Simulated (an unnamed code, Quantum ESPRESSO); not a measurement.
# STM maps of silicene, 3×3 cell, one Si replaced by B, part 5 of 6

Aim: filled- and empty-state images of silicene, 3×3 cell, one Si replaced by B in the Tersoff-Hamann picture.

Quantum ESPRESSO 7.5; plane-wave DFT, PBEsol, GBRV ultrasoft pseudopotentials; geometry and cross-check by the unnamed code with PAW datasets.

So far. Step 2 (Geometry from the unnamed code): The relaxation lowers the energy by 80 meV an atom. Step 4 (Electrostatic potential): The vacuum is flat to 1.0 meV/Å, so its level is well defined. Inside the slab the curve depends on the local part of the pseudopotentials; only the vacuum level has a meaning of its own.

## 10. SCF with pw.x, with nosym = True

A sensitivity test on the input.

Level of this step: plane-wave DFT, PBEsol, GBRV ultrasoft pseudopotentials (Quantum ESPRESSO 7.5).

Input file scf.w0.in:

```
&control
  prefix = 'scf.w0'
  outdir = './out'
  pseudo_dir = './pseudo'
  calculation = 'scf'
  tprnfor = .true.
/
&system
  ibrav = 0
  nat = 18
  ntyp = 2
  ecutwfc = 40
  ecutrho = 200
  occupations = 'smearing'
  smearing = 'gaussian'
  degauss = 0.01
  nosym = .true.
  nspin = 2
  starting_magnetization(2) = 0.17
/
&electrons
  conv_thr = 1e-07
  mixing_beta = 0.4
  electron_maxstep = 120
  mixing_mode = 'local-TF'
/
ATOMIC_SPECIES
  Si  28.0850  si_pbesol_v1.uspp.F.UPF
  B   10.8100  b_pbesol_v1.4.uspp.F.UPF
CELL_PARAMETERS angstrom
  11.60999999997845 0.00000000000000 0.00000000000000
  -5.80499999998922 10.05455493791867 0.00000000000000
  0.00000000000000 0.00000000000000 15.45000000000000
ATOMIC_POSITIONS crystal
  Si  0.209506921773 0.123826411561 0.496027684645
  Si  0.209506921773 0.419013843546 0.496027684645
  Si  0.221384056650 0.777358694992 0.490138782236
  Si  0.555974638342 0.111949276683 0.490138782236
  Si  0.554259981129 0.443796657231 0.489005027065
  Si  0.555974638342 0.777358694992 0.490138782236
  Si  0.914319489788 0.123826411561 0.496027684645
  Si  0.889536676102 0.443796657231 0.489005027065
  Si  0.889536676102 0.779073352205 0.489005027065
  B   0.111111111111 0.222222222222 0.500599164386
  Si  0.113177479406 0.550460403860 0.508480359197
  Si  0.113177479406 0.896050408879 0.508480359197
  Si  0.437282924454 0.220155853927 0.508480359197
  Si  0.437282924454 0.550460403860 0.508480359197
  Si  0.444444444444 0.888888888889 0.513070105691
  Si  0.782872929473 0.220155853927 0.508480359197
  Si  0.777777777778 0.555555555556 0.509934092904
  Si  0.782872929473 0.896050408879 0.508480359197
K_POINTS automatic
  3 3 1 0 0 0
```

Run with:

```console
> OMP_NUM_THREADS=1 mpirun -n 4 pw.x -nk 1 -in scf.w0.in > scf.w0.out
```

What it wrote:

```text
[banner, memory and clock lines left out]
Program PWSCF v.7.5 starts
[citation notice left out]

[...]
bravais-lattice index     =            0
     lattice parameter (alat)  =      21.9397  a.u.
     unit-cell volume          =   12170.8289 (a.u.)^3
     number of atoms/cell      =           18
     number of atomic types    =            2
     number of electrons       =        71.00
     number of Kohn-Sham states=           43
     kinetic-energy cutoff     =      40.0000  Ry
     charge density cutoff     =     200.0000  Ry
     scf convergence threshold =      1.0E-07
     mixing beta               =       0.4000
     number of iterations used =            8  local-TF  mixing
     Exchange-correlation= SLA  PW   PSX  PSC
                           (   1   4  10   8   0   0   0)

[...]
PseudoPot. # 1 for Si read from file:
     ./pseudo/si_pbesol_v1.uspp.F.UPF
     Pseudo is Ultrasoft + core correction, Zval =  4.0
     Generated by new atomic code, or converted to UPF format
     Using radial grid of  899 points,  6 beta functions with:
                l(1) =   0
                l(2) =   0
                l(3) =   1
                l(4) =   1
                l(5) =   2
                l(6) =   2
     Q(r) pseudized with  8 coefficients,  rinner =    0.900   0.900   0.900
                                                       0.900   0.900

     PseudoPot. # 2 for B  read from file:
     ./pseudo/b_pbesol_v1.4.uspp.F.UPF
     Pseudo is Ultrasoft + core correction, Zval =  3.0
     Generated by new atomic code, or converted to UPF format
     Using radial grid of  781 points,  4 beta functions with:
                l(1) =   0
                l(2) =   0
                l(3) =   1
                l(4) =   1
     Q(r) pseudized with  8 coefficients,  rinner =    1.100   1.100   1.100

     atomic species   valence    mass     pseudopotential
     Si                4.00    28.08500     Si( 1.00)
     B                 3.00    10.81000     B ( 1.00)

     Starting magnetic structure
     atomic species   magnetization
     Si              0.000
     B               0.170

     No symmetry found

[...]
number of k points=     5  Gaussian smearing, width (Ry)=  0.0100
[...]
Dense  grid:   581639 G-vectors     FFT dimensions: ( 100, 100, 135)

     Smooth grid:   416073 G-vectors     FFT dimensions: (  90,  90, 120)

     Generating pointlists ...
     new r_m :   0.0703 (alat units)  1.5434 (a.u.) for type    1
     new r_m :   0.0703 (alat units)  1.5434 (a.u.) for type    2

     Initial potential from superposition of free atoms

     starting charge      70.9887, renormalised to      71.0000

     negative rho (up, down):  2.348E-03 2.349E-03
     Starting wfcs are   72 randomized atomic wfcs

     Self-consistent Calculation

     iteration #  1     ecut=    40.00 Ry     beta= 0.40
     Davidson diagonalization with overlap
     ethr =  1.00E-02,  avg # of iterations =  2.4

     negative rho (up, down):  6.251E-04 6.276E-04

     total energy              =    -167.98736441 Ry
     estimated scf accuracy    <       0.91653280 Ry

     total magnetization       =     0.03 Bohr mag/cell
     absolute magnetization    =     0.22 Bohr mag/cell

     iteration #  2     ecut=    40.00 Ry     beta= 0.40
[...]
negative rho (up, down):  4.451E-06 4.525E-06

[...]
total energy              =    -167.83659098 Ry
     estimated scf accuracy    <       0.44814957 Ry

     total magnetization       =     0.03 Bohr mag/cell
     absolute magnetization    =     0.17 Bohr mag/cell

     iteration #  3     ecut=    40.00 Ry     beta= 0.40
[...]
negative rho (up, down):  1.438E-07 1.450E-07

[...]
total energy              =    -167.88725757 Ry
     estimated scf accuracy    <       0.06834524 Ry

     total magnetization       =     0.00 Bohr mag/cell
     absolute magnetization    =     0.07 Bohr mag/cell

     iteration #  4     ecut=    40.00 Ry     beta= 0.40
[...]
total energy              =    -167.88487008 Ry
     estimated scf accuracy    <       0.05843965 Ry

     total magnetization       =     0.01 Bohr mag/cell
     absolute magnetization    =     0.06 Bohr mag/cell

     iteration #  5     ecut=    40.00 Ry     beta= 0.40
[...]
total energy              =    -167.88526359 Ry
     estimated scf accuracy    <       0.01432110 Ry

     total magnetization       =    -0.00 Bohr mag/cell
     absolute magnetization    =     0.03 Bohr mag/cell

     iteration #  6     ecut=    40.00 Ry     beta= 0.40
[...]
total energy              =    -167.88304023 Ry
     estimated scf accuracy    <       0.01502641 Ry

     total magnetization       =     0.00 Bohr mag/cell
     absolute magnetization    =     0.02 Bohr mag/cell

[...]
iteration # 11     ecut=    40.00 Ry     beta= 0.40
[...]
negative rho (up, down):  3.045E-03 3.046E-03

[...]
total energy              =    -167.88483329 Ry
     estimated scf accuracy    <       0.00000402 Ry

     total magnetization       =     0.00 Bohr mag/cell
     absolute magnetization    =     0.00 Bohr mag/cell

     iteration # 12     ecut=    40.00 Ry     beta= 0.40
[...]
negative rho (up, down):  3.076E-03 3.076E-03

[...]
total energy              =    -167.88483733 Ry
     estimated scf accuracy    <       0.00000203 Ry

     total magnetization       =     0.00 Bohr mag/cell
     absolute magnetization    =     0.00 Bohr mag/cell

     iteration # 13     ecut=    40.00 Ry     beta= 0.40
[...]
negative rho (up, down):  3.102E-03 3.102E-03

[...]
total energy              =    -167.88483780 Ry
     estimated scf accuracy    <       0.00000030 Ry

     total magnetization       =     0.00 Bohr mag/cell
     absolute magnetization    =     0.00 Bohr mag/cell

     iteration # 14     ecut=    40.00 Ry     beta= 0.40
[...]
negative rho (up, down):  3.120E-03 3.120E-03

     Magnetic moment per site  (integrated on atomic sphere of radius R)
     atom   1 (R=0.070)  charge=  1.0492  magn=  0.0000
     atom   2 (R=0.070)  charge=  1.0505  magn=  0.0000
     atom   3 (R=0.070)  charge=  1.0516  magn=  0.0000
     atom   4 (R=0.070)  charge=  1.0513  magn=  0.0000
     atom   5 (R=0.070)  charge=  1.0640  magn=  0.0000
     atom   6 (R=0.070)  charge=  1.0517  magn=  0.0000
     atom   7 (R=0.070)  charge=  1.0492  magn=  0.0000
     atom   8 (R=0.070)  charge=  1.0640  magn= -0.0000
     atom   9 (R=0.070)  charge=  1.0651  magn= -0.0000
     atom  10 (R=0.070)  charge=  1.6819  magn=  0.0000
     atom  11 (R=0.070)  charge=  1.0528  magn=  0.0000
     atom  12 (R=0.070)  charge=  1.0520  magn=  0.0000
     atom  13 (R=0.070)  charge=  1.0528  magn= -0.0000
     atom  14 (R=0.070)  charge=  1.0528  magn=  0.0000
     atom  15 (R=0.070)  charge=  1.0637  magn= -0.0000
     atom  16 (R=0.070)  charge=  1.0528  magn=  0.0000
     atom  17 (R=0.070)  charge=  1.0628  magn=  0.0000
     atom  18 (R=0.070)  charge=  1.0520  magn=  0.0000

[...]
End of self-consistent calculation

 ------ SPIN UP ------------

          k = 0.0000 0.0000 0.0000 ( 52007 PWs)   bands (ev):

   -13.5687 -12.4098 -12.3774 -12.3774 -12.2675 -12.2675 -12.2456 -10.3478
   -10.3478 -10.3188 -10.3007  -8.2790  -8.2790  -8.2457  -8.1875  -8.1875
    -7.9987  -7.0638  -7.0638  -5.4992  -5.1501  -5.1501  -5.0632  -4.9166
    -4.9166  -4.7898  -4.3725  -4.3133  -4.3133  -4.2627  -4.2065  -4.2065
    -3.8403  -3.8403  -2.4011  -2.3613  -2.3366  -2.3366  -1.3989  -1.3989
    -1.3416  -1.2674  -1.2186

          k = 0.0000 0.3849 0.0000 ( 52016 PWs)   bands (ev):

   -13.4271 -13.0037 -12.5901 -12.5899 -11.8203 -11.8128 -11.5326 -11.1128
   -11.1091  -9.6212  -9.6188  -9.4489  -8.9553  -8.8702  -7.5440  -7.4908
    -6.7120  -6.6566  -6.5526  -5.7572  -5.6904  -5.3943  -5.3500  -5.2702
    -5.1567  -4.9539  -4.7941  -4.6052  -4.5321  -4.4728  -4.0813  -3.8065
    -3.7590  -3.5265  -3.1195  -3.0847  -1.6805  -1.6605  -1.6189  -1.4044
    -1.0228  -0.9858  -0.8315

[...]
the Fermi energy is    -3.0192 ev

!    total energy              =    -167.88483797 Ry
     estimated scf accuracy    <       0.00000004 Ry
     smearing contrib. (-TS)   =      -0.00559702 Ry
     internal energy E=F+TS    =    -167.87924095 Ry

     The total energy is F=E-TS. E is the sum of the following terms:
     one-electron contribution =    -501.10498173 Ry
     hartree contribution      =     259.64327519 Ry
     xc contribution           =     -73.67034754 Ry
     ewald contribution        =     147.25281313 Ry

     total magnetization       =     0.00 Bohr mag/cell
     absolute magnetization    =     0.00 Bohr mag/cell

     convergence has been achieved in  14 iterations

     negative rho (up, down):  3.120E-03 3.120E-03

     Forces acting on atoms (cartesian axes, Ry/au):

     atom    1 type  1   force =     0.00028904   -0.00016768    0.00055115
     atom    2 type  1   force =     0.00000009    0.00033064    0.00055360
     atom    3 type  1   force =    -0.00054453   -0.00031875    0.00146199
     atom    4 type  1   force =    -0.00000011    0.00062450    0.00146346
     atom    5 type  1   force =     0.00002090    0.00001087    0.00138101
     atom    6 type  1   force =     0.00054432   -0.00031881    0.00146208
     atom    7 type  1   force =    -0.00028918   -0.00016784    0.00055106
     atom    8 type  1   force =    -0.00002086    0.00001113    0.00138111
     atom    9 type  1   force =     0.00000023   -0.00003004    0.00137882
     atom   10 type  2   force =     0.00000016    0.00005624   -0.00027161
     atom   11 type  1   force =     0.00032088    0.00018999   -0.00118438
     atom   12 type  1   force =     0.00032862    0.00017671   -0.00118567
     atom   13 type  1   force =     0.00000627   -0.00037707   -0.00118574
     atom   14 type  1   force =    -0.00032094    0.00018995   -0.00118462
     atom   15 type  1   force =     0.00000003   -0.00000261   -0.00141919
     atom   16 type  1   force =    -0.00000620   -0.00037720   -0.00118567
     atom   17 type  1   force =     0.00000010   -0.00000688   -0.00138163
     atom   18 type  1   force =    -0.00032885    0.00017684   -0.00118578

     Total force =     0.005276     Total SCF correction =     0.000171

[...]
```

Beside the run it was changed from:

```csv
quantity,this run,unchanged run,difference
free energy (eV),-2284.190,-2284.190,7.6e-6
SCF iterations,14,14,
```

The free energy moves by +0.00042 meV an atom.

(Continued in part 6 of 6.)

[Logs are printed without paths, hosts, clocks, repeated set-up lines and the standing remarks that a program may print on its own settings, such as how far it seeks lower states.]

[Hosts, paths, dates, database ids (printed as entryN), source tags and the programs' standing remarks are cut or masked in the printed files.]

[Maps of the electrostatic potential energy from the unnamed code leave out the sawtooth potential of an applied field or a dipole correction, so their vacuum need not be flat; planar profiles and work functions include it.]
